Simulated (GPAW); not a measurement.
# O K ELNES/XANES of ScHO2 (R-3m) from DFT

Aim: the near-edge shape at the O K edge of ScHO2 (R-3m), and what the core hole does to it.

Main program and level: GPAW 26.7.0; X-ray absorption from dipole matrix elements to empty bands, plane-wave PAW LDA.

Most raw output is cut from this account.

## 1. The structure

It takes space group R-3m (No. 166, trigonal). Conventional cell: a = 3.233 Å, b = 3.233 Å, c = 13.593 Å, α = 90.00°, β = 90.00°, γ = 120.00°. Nearest to Sc lie 6 O at 2.14 Å. O has 1 H at 1.22 Å and 3 Sc at 2.14 Å nearest. H has 2 O at 1.22 Å nearest. Farther neighbours and most contacts between anions are not listed.

As a file:

```
Sc O H
1.0
     1.61659    0.93334    4.53092
    -1.61659    0.93334    4.53092
     0.00000   -1.86668    4.53092
Sc O H
1 2 1
Direct
  0.00000 0.00000 0.00000
  0.41030 0.41030 0.41030
  0.58970 0.58970 0.58970
  0.50000 0.50000 0.50000
```

## 2. The field without a hole

The ground state comes first: it tells whether the system has a gap, which decides how the excited electron is treated.

scf.py reads:

```python
import numpy as np
from ase import Atoms
from ase.parallel import parprint, paropen
from gpaw import GPAW, PW, FermiDirac, Mixer, MixerDif, setup_paths
from gpaw.test import gen
setup_paths.insert(0, '.')
gen('O', name='nch1s', xcname='LDA', corehole=(1, 0, 0), write_xml=True)
from gpaw.mpi import world
world.barrier()

atoms = Atoms('ScO2H',
    cell=[[1.61658904, 0.93333812, 4.53092416],
     [-1.61658904, 0.93333812, 4.53092416],
     [0, -1.86667624, 4.53092416]],
    scaled_positions=[[0, 0, 0],
     [0.410299, 0.410299, 0.410299],
     [0.589701, 0.589701, 0.589701],
     [0.5, 0.5, 0.5]],
    pbc=True)
atoms.calc = calc = GPAW(legacy_gpaw=True, mode=PW(500, force_complex_dtype=True), xc='LDA', setups={1: 'nch1s'},
    kpts={'size': (9, 9, 9), 'gamma': True}, occupations=FermiDirac(0.05),
    charge=0, mixer=Mixer(0.1, 5, 50), maxiter=150,
    convergence={'density': 0.0001, 'eigenstates': 1e-6}, txt='scf.txt')
energy = atoms.get_potential_energy() + calc.get_reference_energy()
ef = calc.get_fermi_level()
out = dict(energy=energy, fermi=ef, forces=atoms.get_forces().tolist())
parprint(f'all-electron energy {energy:.4f} eV, Fermi level {ef:.4f} eV')
ev = np.array([[calc.get_eigenvalues(k, s) for k in range(len(calc.get_ibz_k_points()))] for s in range(calc.get_number_of_spins())])
out['homo'], out['lumo'], out['counts'] = ev[ev < ef].max(), ev[ev > ef].min(), sorted(set((ev < ef).sum((0, 2)).tolist()))
out['filled'] = (ev[:, 0] < ef).sum(1).tolist()
import json
with paropen('out.json', 'w') as f:
    json.dump(out, f)
```

Command:

```
OMP_NUM_THREADS=1 mpirun -n 4 gpaw python scf.py
```

It took 42 s on 4 MPI ranks of AMD EPYC 7R13 (Zen 3), shared host; peak memory 0.23 GiB; 2.7 min of CPU time.

The mesh shows a gap of 3.87 eV, so the hole is first treated in a charged cell, without the excited electron.

## 3. Spectrum without a core hole, O atom 2

Without a hole the spectrum is the empty density of states of the right symmetry on the absorber, weighted by matrix elements. It needs only the small cell and serves as the baseline. The data set with a hole of occupation 0 only carries the core orbital.

The absorber has 1 H at 1.22 Å and 3 Sc at 2.14 Å (distorted tetrahedral, site symmetry 3m).

xas.py reads:

```python
import numpy as np
from ase import Atoms
from ase.parallel import parprint, paropen
from gpaw import GPAW, PW, FermiDirac, Mixer, MixerDif, setup_paths
from gpaw.test import gen
setup_paths.insert(0, '.')
gen('O', name='nch1s', xcname='LDA', corehole=(1, 0, 0), write_xml=True)
from gpaw.mpi import world
world.barrier()

atoms = Atoms('ScO2H',
    cell=[[1.61658904, 0.93333812, 4.53092416],
     [-1.61658904, 0.93333812, 4.53092416],
     [0, -1.86667624, 4.53092416]],
    scaled_positions=[[0, 0, 0],
     [0.410299, 0.410299, 0.410299],
     [0.589701, 0.589701, 0.589701],
     [0.5, 0.5, 0.5]],
    pbc=True)
atoms.calc = calc = GPAW(legacy_gpaw=True, mode=PW(500, force_complex_dtype=True), xc='LDA', setups={1: 'nch1s'},
    kpts={'size': (9, 9, 9), 'gamma': True}, occupations=FermiDirac(0.02),
    charge=0, mixer=Mixer(0.1, 5, 50), maxiter=150,
    convergence={'density': 0.0001, 'eigenstates': 1e-6}, txt='scf.txt')
energy = atoms.get_potential_energy() + calc.get_reference_energy()
ef = calc.get_fermi_level()
out = dict(energy=energy, fermi=ef, forces=atoms.get_forces().tolist())
parprint(f'all-electron energy {energy:.4f} eV, Fermi level {ef:.4f} eV')
ev = np.array([[calc.get_eigenvalues(k, s) for k in range(len(calc.get_ibz_k_points()))] for s in range(calc.get_number_of_spins())])
out['homo'], out['lumo'], out['counts'] = ev[ev < ef].max(), ev[ev > ef].min(), sorted(set((ev < ef).sum((0, 2)).tolist()))
out['filled'] = (ev[:, 0] < ef).sum(1).tolist()

from ase.units import Ha
from gpaw.xas import dipole_matrix_elements
nb = int(calc.get_number_of_electrons() / 2) + 33
top = nb
nscf = calc.fixed_density(kpts={'size': (8, 8, 8), 'gamma': True},
    convergence={'eigenstates': 1.0}, txt='nscf.txt')
nscf.diagonalize_full_hamiltonian(nbands=nb)
cell = atoms.cell.array
ops = [cell.T @ U.T @ np.linalg.inv(cell.T) for U in nscf.wfs.kd.symmetry.op_scc]
filled = [12]  # bands filled in the ground state, by spin
E = np.arange(-25, 34, 0.1)
fwhm = np.interp(E, [4, 25], [0.9, 3.5])
Y, X, zero, highest = 0, 0, 1e9, 1e9
for spin in range(nscf.get_number_of_spins()):
    wfs = nscf.wfs
    mine = wfs.bd.get_slice()  # this rank's bands
    A = dipole_matrix_elements(wfs.setups[1])
    eps = np.zeros((wfs.kd.nibzkpts, nb))
    d = np.zeros((3, A.shape[1], wfs.kd.nibzkpts, nb), complex)
    for kpt in wfs.kpt_u:
        if kpt.s == spin and 1 in kpt.P_ani:
            eps[kpt.k, mine] = kpt.eps_n * Ha
            d[:, :, kpt.k, mine] = (kpt.weight * wfs.nspins / 2) ** 0.5 * np.inner(A, kpt.P_ani[1])
    world.sum(eps)
    world.sum(d)
    T = np.einsum('amkn,bmkn->abkn', d, d.conj()).real
    T = sum(np.einsum('ai,ijkn,bj->abkn', R, T, R) for R in ops) / len(ops)
    empty = np.ones_like(eps, bool) & (np.arange(nb) >= filled[spin])
    zero, highest = min(zero, eps[empty].min()), min(highest, eps[:, top - 1].min())
    lines = [(eps, T, empty)] if spin == 0 else lines + [(eps, T, empty)]
for eps, T, empty in lines:
    f = np.einsum('aakn->akn', T).reshape(3, -1)
    x = eps.ravel() - zero
    w = np.interp(x, E, fwhm) / 2.35482
    g = np.exp(-0.5 * ((E[:, None] - x) / w) ** 2) / (w * (2 * np.pi) ** 0.5)
    Y = Y + (f * empty.ravel()) @ g.T
    X = X + (f * ~empty.ravel()) @ g.T
out.update(E=E.round(2).tolist(), xas=Y.tolist(), xes=X.tolist(), zero=zero, valid=highest - zero, nk=len(eps), nb=nb)
for i in range(0, len(E), 10):
    parprint(f'{E[i]:7.2f}', *(f'{v:10.3e}' for v in Y[:, i]))
import json
with paropen('out.json', 'w') as f:
    json.dump(out, f)
```

Command:

```
OMP_NUM_THREADS=1 mpirun -n 4 gpaw python xas.py
```

Elapsed: 1.8 min, on 4 MPI ranks; peak memory 0.4 GiB.

The O K spectrum, O atom 2, no core hole (energy from the lowest empty level; intensity scaled to a mean of 1 over the first 20 eV; polarised curves are means over the symmetry-equivalent atoms):

```
E (eV)  isotropic  ε ⊥ c  ε ∥ c
 -2.00       0.00   0.00   0.00
 -1.25       0.00   0.00   0.00
 -0.50       0.04   0.03   0.05
  0.25       0.53   0.42   0.73
  1.00       1.17   1.15   1.20
  1.75       1.14   1.26   0.88
  2.50       0.32   0.35   0.27
  3.25       1.38   1.57   0.99
  4.00       1.83   2.26   0.95
  4.75       0.63   0.71   0.47
  5.50       0.96   1.09   0.71
  6.25       1.08   1.33   0.58
  7.00       0.93   1.18   0.42
  7.75       0.93   1.15   0.49
  8.50       0.84   0.89   0.74
  9.25       1.05   0.83   1.49
 10.00       1.42   0.83   2.61
 10.75       1.79   0.90   3.59
 11.50       1.94   1.10   3.61
 12.25       1.71   1.14   2.84
 13.00       1.21   0.89   1.84
 13.75       0.86   0.72   1.15
 14.50       0.80   0.76   0.87
 15.25       0.83   0.85   0.78
 16.00       0.81   0.85   0.71
 16.75       0.68   0.69   0.66
 17.50       0.52   0.47   0.61
 18.25       0.44   0.38   0.54
 19.00       0.45   0.43   0.48
 19.75       0.51   0.54   0.45
 20.50       0.55   0.60   0.46
 21.25       0.56   0.61   0.46
 22.00       0.54   0.58   0.45
 22.75       0.52   0.56   0.43
 23.50       0.51   0.57   0.40
 24.25       0.51   0.58   0.37
 25.00       0.53   0.62   0.35
 25.75       0.58   0.69   0.36
 26.50       0.66   0.80   0.37
 27.25       0.75   0.93   0.38
 28.00       0.83   1.05   0.40
 28.75       0.89   1.12   0.42
 29.50       0.90   1.11   0.47
 30.25       0.87   1.03   0.54
 31.00       0.82   0.91   0.63
 31.75       0.77   0.79   0.72
```

Main maxima below 24 eV (height): 1.4 eV (1.39), 3.7 eV (2.23), 6.1 eV (1.10), 11.4 eV (1.94) and 20.9 eV (0.56). A K edge sees empty p states; the first features are O p mixed into the empty d states of the Sc neighbours, and the broad ones above probably into the cations' higher empty bands.

The same matrix elements for filled bands give the O K emission of O atom 2 (ground-state approximation; energy from the lowest empty level, largest value 1):

```csv
E (eV),emission
-24.00,0.00
-23.25,0.00
-22.50,0.00
-21.75,0.00
-21.00,0.00
-20.25,0.00
-19.50,0.00
-18.75,0.00
-18.00,0.00
-17.25,0.00
-16.50,0.00
-15.75,0.00
-15.00,0.00
-14.25,0.00
-13.50,0.00
-12.75,0.00
-12.00,0.00
-11.25,0.00
-10.50,0.01
-9.75,0.15
-9.00,0.30
-8.25,0.04
-7.50,0.08
-6.75,0.47
-6.00,0.89
-5.25,0.93
-4.50,0.82
-3.75,0.18
-3.00,0.00
-2.25,0.00
-1.50,0.00
-0.75,0.00
0.00,0.00
0.75,0.00
1.50,0.00
2.25,0.00
3.00,0.00
```

Emission maxima: -9.2 eV (0.32) and -5.0 eV (1.00).

## 4. Reference energy of the supercell

The photon energy needs a difference of total energies, so the cell and mesh of the coming hole run are first run without a hole.

Changes to scf.py since step 2:

```diff
@@ -10,13 +10,25 @@
 
-atoms = Atoms('ScO2H',
-    cell=[[1.61658904, 0.93333812, 4.53092416],
-     [-1.61658904, 0.93333812, 4.53092416],
-     [0, -1.86667624, 4.53092416]],
+atoms = Atoms('Sc4O8H4',
+    cell=[[0, -3.73335248, -4.53092416],
+     [-3.23317809, 1.86667624, -4.53092416],
+     [3.23317809, 1.86667624, -4.53092416]],
     scaled_positions=[[0, 0, 0],
+     [0.5, 0.5, 0],
+     [0.5, 0, 0.5],
+     [0, 0.5, 0.5],
+     [0.589701, 0.589701, 0.589701],
+     [0.089701, 0.089701, 0.589701],
+     [0.089701, 0.589701, 0.089701],
+     [0.589701, 0.089701, 0.089701],
      [0.410299, 0.410299, 0.410299],
-     [0.589701, 0.589701, 0.589701],
-     [0.5, 0.5, 0.5]],
+     [0.910299, 0.910299, 0.410299],
+     [0.910299, 0.410299, 0.910299],
+     [0.410299, 0.910299, 0.910299],
+     [0.5, 0.5, 0.5],
+     [0, 0, 0.5],
+     [0, 0.5, 0],
+     [0.5, 0, 0]],
     pbc=True)
-atoms.calc = calc = GPAW(legacy_gpaw=True, mode=PW(500, force_complex_dtype=True), xc='LDA', setups={1: 'nch1s'},
-    kpts={'size': (9, 9, 9), 'gamma': True}, occupations=FermiDirac(0.05),
+atoms.calc = calc = GPAW(legacy_gpaw=True, mode=PW(500, force_complex_dtype=True), xc='LDA', setups={4: 'nch1s'},
+    kpts={'size': (4, 4, 4), 'gamma': True}, occupations=FermiDirac(0.02),
     charge=0, mixer=Mixer(0.1, 5, 50), maxiter=150,
```

Command:

```
OMP_NUM_THREADS=1 mpirun -n 4 gpaw python scf.py
```

It took 40 s on 4 MPI ranks; peak memory 0.32 GiB; 2.7 min of CPU time.

Reference energy: -99360.145 eV with the cores included.

## 5. Spectrum with FCH, O atom 2

The holes are 5.9 Å apart. In GPAW the data set carries the hole's charge, so charge=0 means a charged cell and charge=-1 a neutral one. The excited electron is left out and a uniform background balances the charge. After the field has converged, empty bands are computed with the density fixed and the dipole matrix elements are summed.

Changes to xas.py since step 3:

```diff
@@ -6,3 +6,3 @@
 setup_paths.insert(0, '.')
-gen('O', name='nch1s', xcname='LDA', corehole=(1, 0, 0), write_xml=True)
+gen('O', name='fch1s', xcname='LDA', corehole=(1, 0, 1), write_xml=True)
 from gpaw.mpi import world
@@ -10,13 +10,25 @@
 
-atoms = Atoms('ScO2H',
-    cell=[[1.61658904, 0.93333812, 4.53092416],
-     [-1.61658904, 0.93333812, 4.53092416],
-     [0, -1.86667624, 4.53092416]],
+atoms = Atoms('Sc4O8H4',
+    cell=[[0, -3.73335248, -4.53092416],
+     [-3.23317809, 1.86667624, -4.53092416],
+     [3.23317809, 1.86667624, -4.53092416]],
     scaled_positions=[[0, 0, 0],
+     [0.5, 0.5, 0],
+     [0.5, 0, 0.5],
+     [0, 0.5, 0.5],
+     [0.589701, 0.589701, 0.589701],
+     [0.089701, 0.089701, 0.589701],
+     [0.089701, 0.589701, 0.089701],
+     [0.589701, 0.089701, 0.089701],
      [0.410299, 0.410299, 0.410299],
-     [0.589701, 0.589701, 0.589701],
-     [0.5, 0.5, 0.5]],
+     [0.910299, 0.910299, 0.410299],
+     [0.910299, 0.410299, 0.910299],
+     [0.410299, 0.910299, 0.910299],
+     [0.5, 0.5, 0.5],
+     [0, 0, 0.5],
+     [0, 0.5, 0],
+     [0.5, 0, 0]],
     pbc=True)
-atoms.calc = calc = GPAW(legacy_gpaw=True, mode=PW(500, force_complex_dtype=True), xc='LDA', setups={1: 'nch1s'},
-    kpts={'size': (9, 9, 9), 'gamma': True}, occupations=FermiDirac(0.02),
+atoms.calc = calc = GPAW(legacy_gpaw=True, mode=PW(500, force_complex_dtype=True), xc='LDA', setups={4: 'fch1s'},
+    kpts={'size': (4, 4, 4), 'gamma': True}, occupations=FermiDirac(0.02),
     charge=0, mixer=Mixer(0.1, 5, 50), maxiter=150,
@@ -33,11 +45,10 @@
 from gpaw.xas import dipole_matrix_elements
-nb = int(calc.get_number_of_electrons() / 2) + 33
-top = nb
-nscf = calc.fixed_density(kpts={'size': (8, 8, 8), 'gamma': True},
-    convergence={'eigenstates': 1.0}, txt='nscf.txt')
-nscf.diagonalize_full_hamiltonian(nbands=nb)
+nb = int(calc.get_number_of_electrons() / 2) + 120
+top, nb = nb, nb + 8 + nb // 12
+nscf = calc.fixed_density(kpts={'size': (5, 5, 5), 'gamma': True}, nbands=nb,
+    convergence={'bands': top, 'eigenstates': 5e-3}, maxiter=60, txt='nscf.txt')
 cell = atoms.cell.array
 ops = [cell.T @ U.T @ np.linalg.inv(cell.T) for U in nscf.wfs.kd.symmetry.op_scc]
-filled = [12]  # bands filled in the ground state, by spin
-E = np.arange(-25, 34, 0.1)
+filled = [48]  # bands filled in the ground state, by spin
+E = np.arange(-6, 34, 0.1)
 fwhm = np.interp(E, [4, 25], [0.9, 3.5])
@@ -47,3 +58,3 @@
     mine = wfs.bd.get_slice()  # this rank's bands
-    A = dipole_matrix_elements(wfs.setups[1])
+    A = dipole_matrix_elements(wfs.setups[4])
     eps = np.zeros((wfs.kd.nibzkpts, nb))
@@ -51,5 +62,5 @@
     for kpt in wfs.kpt_u:
-        if kpt.s == spin and 1 in kpt.P_ani:
+        if kpt.s == spin and 4 in kpt.P_ani:
             eps[kpt.k, mine] = kpt.eps_n * Ha
-            d[:, :, kpt.k, mine] = (kpt.weight * wfs.nspins / 2) ** 0.5 * np.inner(A, kpt.P_ani[1])
+            d[:, :, kpt.k, mine] = (kpt.weight * wfs.nspins / 2) ** 0.5 * np.inner(A, kpt.P_ani[4])
     world.sum(eps)
```

Command:

```
OMP_NUM_THREADS=1 mpirun -n 4 gpaw python xas.py
```

Wall time 2.3 min (4 MPI ranks); peak memory 0.56 GiB; 9.3 min of CPU time.

The O K spectrum, O atom 2, full core hole (charged cell) (energy from the lowest empty level; intensity scaled to a mean of 1 over the first 20 eV; polarised curves are means over the symmetry-equivalent atoms):

```csv
E (eV),isotropic,ε ⊥ c,ε ∥ c
-2.0,0.00,0.00,0.00
-1.0,0.00,0.00,0.00
0.0,0.55,0.43,0.80
1.0,1.35,1.45,1.16
2.0,0.51,0.55,0.43
3.0,2.09,2.42,1.44
4.0,0.62,0.71,0.43
5.0,0.89,0.79,1.09
6.0,1.35,1.43,1.19
7.0,1.21,1.10,1.42
8.0,1.51,0.89,2.74
9.0,1.99,0.79,4.40
10.0,1.46,0.89,2.59
11.0,1.15,1.00,1.45
12.0,0.98,1.03,0.89
13.0,0.71,0.75,0.63
14.0,0.63,0.69,0.50
15.0,0.72,0.82,0.51
16.0,0.70,0.79,0.51
17.0,0.52,0.54,0.50
18.0,0.42,0.40,0.47
19.0,0.49,0.52,0.42
20.0,0.59,0.68,0.41
21.0,0.63,0.73,0.44
22.0,0.62,0.71,0.45
23.0,0.64,0.74,0.43
24.0,0.67,0.80,0.40
25.0,0.71,0.88,0.39
26.0,0.80,1.00,0.41
27.0,0.92,1.15,0.46
28.0,1.02,1.27,0.53
29.0,1.04,1.25,0.63
30.0,0.97,1.08,0.76
31.0,0.87,0.86,0.89
32.0,0.80,0.71,0.97
```

Main maxima below 24 eV (height): 1.0 eV (1.35), 3.2 eV (2.25), 5.8 eV (1.37), 8.9 eV (2.00) and 15.4 eV (0.73). 

The hole costs E(hole) − E(ground) = 528.97 eV, and the lowest empty level of the hole cell on the spectrum's mesh lies at 6.51 eV, which puts the zero at 535.48 eV. One term is added: -8.83 eV, since the hole is spin-paired here and a spin-polarised one costs that much less in the free atom (computed apart). The photon energy is then 526.65 eV. The functional and the charged cell's background leave an error in such absolute values: in the free atom LDA prices this hole 4.1 eV below PBE (computed apart), and PBE is itself good to a few eV.

## 6. Supercell without a hole, the energy reference

The cell and mesh change for the next run, so it gets a reference energy of its own.

scf.py reads:

```python
import numpy as np
from ase import Atoms
from ase.parallel import parprint, paropen
from gpaw import GPAW, PW, FermiDirac, Mixer, MixerDif, setup_paths
from gpaw.test import gen
setup_paths.insert(0, '.')
gen('O', name='nch1s', xcname='LDA', corehole=(1, 0, 0), write_xml=True)
from gpaw.mpi import world
world.barrier()

atoms = Atoms('Sc2O4H2',
    cell=[[-1.61658904, 2.80001436, 0],
     [1.61658904, 2.80001436, 0],
     [0, -1.86667624, -9.06184831]],
    scaled_positions=[[0, 0, 0],
     [0.5, 0.5, 0.5],
     [0.7948505, 0.7948505, 0.3845515],
     [0.2948505, 0.2948505, 0.8845515],
     [0.7051495, 0.7051495, 0.1154485],
     [0.2051495, 0.2051495, 0.6154485],
     [0.75, 0.75, 0.25],
     [0.25, 0.25, 0.75]],
    pbc=True)
atoms.calc = calc = GPAW(legacy_gpaw=True, mode=PW(500, force_complex_dtype=True), xc='LDA', setups={2: 'nch1s'},
    kpts={'size': (6, 6, 6), 'gamma': True}, occupations=FermiDirac(0.02),
    charge=0, mixer=Mixer(0.1, 5, 50), maxiter=150,
    convergence={'density': 0.0001, 'eigenstates': 1e-6}, txt='scf.txt')
energy = atoms.get_potential_energy() + calc.get_reference_energy()
ef = calc.get_fermi_level()
out = dict(energy=energy, fermi=ef, forces=atoms.get_forces().tolist())
parprint(f'all-electron energy {energy:.4f} eV, Fermi level {ef:.4f} eV')
ev = np.array([[calc.get_eigenvalues(k, s) for k in range(len(calc.get_ibz_k_points()))] for s in range(calc.get_number_of_spins())])
out['homo'], out['lumo'], out['counts'] = ev[ev < ef].max(), ev[ev > ef].min(), sorted(set((ev < ef).sum((0, 2)).tolist()))
out['filled'] = (ev[:, 0] < ef).sum(1).tolist()
import json
with paropen('out.json', 'w') as f:
    json.dump(out, f)
```

Command:

```
OMP_NUM_THREADS=1 mpirun -n 4 gpaw python scf.py
```

Run time: 33 s. Hardware: 4 MPI ranks; peak memory 0.24 GiB; 2.2 min of CPU time.

(Continued in part 2 of 2.)

[Logs are printed without paths, hosts, clocks, repeated set-up lines and the standing remarks that a program may print on its own settings, such as how far it seeks lower states.]

[Hosts, paths, dates, database ids (printed as entryN), source tags and the programs' standing remarks are cut or masked in the printed files.]

[Lists of maxima count a maximum above −3 eV only where it reaches 4 % of the highest in the window and stands out from its surroundings by 2 % of it (1.5 % where it reaches 55 %); shoulders and weaker maxima are passed over, and of the rest the first, up to two pre-edge ones and the few strongest are named.]
